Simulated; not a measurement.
**Photoemission of amorphous In2O3**

Aim: make a small model of amorphous In2O3 and see how disorder spreads its core levels and valence spectrum. Spin–orbit coupling is left out of the bands throughout.

Main program and level: unnamed code; DFT, PBE, plane-wave PAW, scalar-relativistic; PAW set soft_1.

## 1. Set-up

The cell holds 35 atoms: 14 In and 21 O. Its edges and angles: a = 7.959 Å, b = 7.959 Å, c = 7.959 Å, α = 90.0°, β = 90.0°, γ = 90.0°. How the cell was made: glass; density 6.4 g/cm³; hottest run set to 3000 K; random start, relaxed, three short dynamics runs, relaxed.

## 2. Relaxing the atoms

Random starting positions are first pushed apart, with loose settings.

File input.yaml:

```yaml
crystal:
  lattice:
    - [7.9594452596, 0.0, 0.0]
    - [0.0, 7.9594452596, 0.0]
    - [0.0, 0.0, 7.9594452596]
  atoms:
    - { symbol: In, position: [0.5381643515, 0.3432708698, 0.3690672398] }
    - { symbol: In, position: [0.3744967656, 0.9874449902, 0.6327562726] }
    - { symbol: In, position: [0.0088958055, 0.9787675622, 0.8270030258] }
    - { symbol: In, position: [0.7852109593, 0.048083487, 0.2074392662] }
    - { symbol: In, position: [0.8498656311, 0.4324948117, 0.6274679337] }
    - { symbol: In, position: [0.7594665768, 0.5398572043, 0.1068800786] }
    - { symbol: In, position: [0.3618555214, 0.3120410174, 0.8812891944] }
    - { symbol: In, position: [0.2629831049, 0.9573361407, 0.2082181025] }
    - { symbol: In, position: [0.2598388138, 0.68274992, 0.9461333348] }
    - { symbol: In, position: [0.2264823473, 0.4978001058, 0.5435925337] }
    - { symbol: In, position: [0.667855319, 0.7780605173, 0.447246471] }
    - { symbol: In, position: [0.1273382897, 0.3125161113, 0.2274650221] }
    - { symbol: In, position: [0.6492207315, 0.8114989425, 0.8372447356] }
    - { symbol: In, position: [0.5548278053, 0.4722127693, 0.614006846] }
    - { symbol: O, position: [0.1508889637, 0.5093565819, 0.0693182848] }
    - { symbol: O, position: [0.1527144126, 0.0521328017, 0.5603921705] }
    - { symbol: O, position: [0.0812485978, 0.0308718274, 0.0637259973] }
    - { symbol: O, position: [0.3786666361, 0.7138671817, 0.7423931116] }
    - { symbol: O, position: [0.3537033202, 0.4571780891, 0.1750385648] }
    - { symbol: O, position: [0.0544127288, 0.9440240111, 0.4486954637] }
    - { symbol: O, position: [0.9405195441, 0.1470135869, 0.3638727524] }
    - { symbol: O, position: [0.5420410624, 0.5228064846, 0.2134090109] }
    - { symbol: O, position: [0.1145830869, 0.5548350483, 0.8097214425] }
    - { symbol: O, position: [0.9028261569, 0.8977987019, 0.6106994511] }
    - { symbol: O, position: [0.2180266103, 0.7623464649, 0.3699950442] }
    - { symbol: O, position: [0.8299388141, 0.1465796653, 0.6495685956] }
    - { symbol: O, position: [0.7298075324, 0.8269009647, 0.0657636591] }
    - { symbol: O, position: [0.0735931537, 0.3431859132, 0.6829158068] }
    - { symbol: O, position: [0.5196508744, 0.0735277165, 0.3081863593] }
    - { symbol: O, position: [0.1123634136, 0.7332504242, 0.5570645271] }
    - { symbol: O, position: [0.5164545613, 0.0268582399, 0.878907729] }
    - { symbol: O, position: [0.49540746, 0.0875258227, 0.0937927358] }
    - { symbol: O, position: [0.7470813532, 0.4246947116, 0.8331130347] }
    - { symbol: O, position: [0.4684731593, 0.6516867862, 0.0915960818] }
    - { symbol: O, position: [0.5527784117, 0.5354137523, 0.8292609745] }
kpoints:
  mp_grid: { grid: [1, 1, 1] }
scf:
  occupations: { method: fermi_dirac, width: 0.1 }
  n_extra_bands: 23
hamiltonian:
  xc: pbe
  pseudopotentials: { kind: paw, paw: { folder: soft_1 } }
output:
  forces: true
basis:
  ecutwfc: 320
relax:
  f_tol: 0.2
  max_steps: 25
```

Launch:

```bash
$ dft run input.yaml --threads 8 --pin off --max-ram 23552MiB --backend cpu --events-out ev --progress --plain --runs-dir out
```

Numbers of over 12 decimals in the logs are rounded to 6 here.

What it wrote:

```text
Warning: basis.ecutwfc = 320 eV is below the records' recommended 420 eV, and the density's cutoff is lower with it unless basis.ecutrho_ratio is high enough to keep the records' density cutoff: compare with a run at a higher cutoff
scf.n_extra_bands = 23 over 154 filled bands (N_el = 308.0): the run solves 177 bands
Engine: dft, x86_64-unknown-linux-gnu
Pseudopotentials: kind: paw
Pseudopotential: In, paw, valence charge 13, recommended cutoff 420 eV (normal), soft_1/In.paw
Pseudopotential: O, paw, valence charge 6, recommended cutoff 420 eV (normal), soft_1/O.paw
Functional definition: PBE
  parameter kappa = 0.804
  parameter beta = 0.066725
  exchange = pbe_x(kappa = kappa, mu = beta*pi^2/3)
  correlation = pbe_c(beta = beta)
Crystal: 35 atoms, lattice volume = 504.253 Å³
Basis set: ecut = 320 eV, 6619 PW (Γ), exchange–correlation on 96×96×96 points (8 copies of the dense FFT grid, shifted against one another)
Bands: 177, of which v1, the nominal top of the filled ones, is band 154 counted from 1 (153 counted from 0)
Symmetry: 1 space group operations
Space group: P1 (ITA 1), of the structure as read, at distance tolerance 8.0e-5 Å
k-points: 1
Non-local potential: In, projectors of the file, l = 0: 2, l = 1: 2, l = 2: 2, l = 3: 1
Non-local potential: O, projectors of the file, l = 0: 2, l = 1: 2, l = 2: 1
PAW form: soft (Blöchl's): semilocal exchange-correlation on the pseudo side does not see the compensation charge
PAW one-centre angular grid: In, 590 points (default); XC on 64 Gauss nodes
PAW one-centre angular grid: O, 110 points (default); XC on 64 Gauss nodes
Initial density: superposition of atomic densities (chi_scale 0.1, normalization cell, long waves kept (reshape's long-wave potential 0.90 eV rms))
Initial wavefunctions: pseudopotential atomic-orbital guess
Functional: x = pbe(κ = 0.804, μ = 0.219515), c = pbe(β = 0.066725)
SCF iter   1: F=—  HF=-90270.469453 eV  |F-HF|=—  |Δ(HF+E_count)|=         —  Δρ=1.81e-1  dr2=4.37e2  ethr=3.10e-3  ⟨swp⟩=6.0  Hψ=771  notcnv=0
preconditioner: auto → LDOS  [insulator: Δε(μ)=0.252 eV  Ē_g=14.200 eV  σ=0.100 eV  W_gap=0.56  n_scr=146 (ndim 8)  ℏωp=29.0 eV  f_vac=0.024  D(μ)=9.62/eV (n_scr^D=56)  ε∞_Penn≈5.2  β→1.0]
SCF iter   2: F=—  HF=-90265.477949 eV  |F-HF|=—  |Δ(HF+E_count)|=    4.99e0  Δρ=2.09e-1  dr2=2.98e2  ethr=3.10e-3  ⟨swp⟩=9.0  Hψ=1031  notcnv=0  defer=1
SCF iter   3: F=—  HF=-90223.378429 eV  |F-HF|=—  |Δ(HF+E_count)|=    4.21e1  Δρ=7.80e-2  dr2=4.37e1  ethr=3.10e-3  ⟨swp⟩=4.0  Hψ=451  notcnv=0  defer=1
SCF iter   4: F=—  HF=-90219.458827 eV  |F-HF|=—  |Δ(HF+E_count)|=    3.92e0  Δρ=4.34e-2  dr2=1.16e1  ethr=3.10e-3  ⟨swp⟩=3.0  Hψ=390  notcnv=0  defer=2
SCF iter   5: F=—  HF=-90218.598444 eV  |F-HF|=—  |Δ(HF+E_count)|=   8.60e-1  Δρ=1.07e-2  dr2=6.32e-1  ethr=3.10e-3  ⟨swp⟩=2.0  Hψ=256  notcnv=0  defer=2
[...]
relax step   5: F+E_penalty+E_count = -90244.73460642 eV  Δ(F+E_penalty+E_count) = -5.384e0 eV  max|allowed force component| = 3.234e0 eV/Å  Δτ_max = 0.1962 Å  (9 SCF iters, dr2 threshold 1.00e-4 eV, accepted)
relax step  10: F+E_penalty+E_count = -90259.12412308 eV  Δ(F+E_penalty+E_count) = -1.809e0 eV  max|allowed force component| = 1.007e0 eV/Å  Δτ_max = 0.1951 Å  (11 SCF iters, dr2 threshold 1.00e-4 eV, accepted)
relax step  15: F+E_penalty+E_count = -90264.46795462 eV  Δ(F+E_penalty+E_count) = -8.657e-1 eV  max|allowed force component| = 8.153e-1 eV/Å  Δτ_max = 0.1903 Å  (8 SCF iters, dr2 threshold 1.00e-4 eV, accepted)
relax step  20: F+E_penalty+E_count = -90267.94268000 eV  Δ(F+E_penalty+E_count) = -4.027e-1 eV  max|allowed force component| = 6.976e-1 eV/Å  Δτ_max = 0.1961 Å  (7 SCF iters, dr2 threshold 1.00e-4 eV, accepted)
relax step  25: F+E_penalty+E_count = -90269.67847281 eV  Δ(F+E_penalty+E_count) = -2.602e-1 eV  max|allowed force component| = 6.963e-1 eV/Å  Δτ_max = 0.2000 Å  (12 SCF iters, accepted)
Step failed. What follows is not a result of the run: it is the report of the last solve that finished, which converged after 12 SCF iterations.
Free energy (F): -90269.678473 eV
Harris-Foulkes:  -90269.678473 eV  (|F-HF|=8.98e-9)
Internal energy: -90269.677477 eV  (E = F + TS)
E sigma→0 (E₀):  -90269.677975 eV
Entropy (-TS):   -0.000996 eV (-0.028 meV/atom)
Fermi energy:    9.276230 eV
--- Per-component energies (eV) ---
  E_band       = -430.614216
  E_kinetic    = 6639.634449
  E_local      = -23199.715602  (includes V_loc(G=0)·N_el)
  E_nonlocal   = 5672.336594
  E_hartree    = 9218.423084
  E_xc         = -3494.796683
  E_vxc        = -3160.263091  (∫ρ·V_xc dr)
  E_paw        = -62368.356438  (= ΣΔE_a)
  E_vpaw       = -4819.514434  (= ΣTr[D̂ρ^β])
  E_aug_tail   = 0.061363  (compensation charges beyond the density's cutoff)
  E_ewald      = -22737.264245
  E_smearing   = -0.000996  (= −TS)
  E_closure    = 0.000000  (closes the sum)
  Σ components = -90269.678473   (vs F -90269.678473, Δ=0.00e0)
--- Forces (eV/Å), atoms counted from 1 ---
  atom   1  In    -0.17767207    -0.06230940     0.07904081
  atom   2  In    -0.01816271     0.05264448     0.05700068
  atom   3  In     0.17542352     0.07565795     0.10456076
  atom   4  In     0.00481776    -0.01918480    -0.06123072
  atom   5  In    -0.23373123     0.15247551    -0.11059464
  atom   6  In     0.08607390    -0.03281839     0.13250980
  atom   7  In     0.04471300     0.00341461     0.05252652
  atom   8  In     0.11190449     0.03290885    -0.08813870
[...]
atom  32  O      0.01180467     0.07150216     0.14941160
  atom  33  O     -0.01826431    -0.01642010    -0.69627464
  atom  34  O     -0.07547978     0.08895905    -0.01822303
  atom  35  O      0.17584216    -0.00667170     0.34969408
  max |Σ_I F_I| component: 1.17e-4 eV/Å
End of that report.
Error: geometry relaxation did not converge after 25 steps: max|allowed force component| = 6.96e-1 eV/Å (threshold 2.0e-1). Raise `relax.max_steps` over both its present limit and 25, loosen `relax.f_tol`, or start from a geometry closer to equilibrium. Where this run's directory can be resumed (`checkpoint.write`), a resume goes on for up to `relax.max_steps` more
```

Run time: 27 s. Hardware: 8 threads of Intel Xeon at 2.60GHz (Ice Lake), shared host; peak memory 0.57 GiB.

No converged result was reached; the numbers in the log don't describe the system.

The program's message: “Error: geometry relaxation did not converge after 25 steps: max|allowed force component| = 6.96e-1 eV/Å (threshold 2.0e-1). Raise `relax.max_steps` over both its present limit and 25, loosen `relax.f_ …”

(Continued in part 2 of 7.)

[Logs are printed without paths, hosts, clocks, repeated set-up lines and the standing remarks that a program may print on its own settings, such as how far it seeks lower states.]

[Hosts, paths, dates, database ids (printed as entryN), source tags and the programs' standing remarks are cut or masked in the printed files.]

[Maps of the electrostatic potential energy from the program leave out the sawtooth potential of an applied field or a dipole correction, so their vacuum need not be flat; work functions include it.]
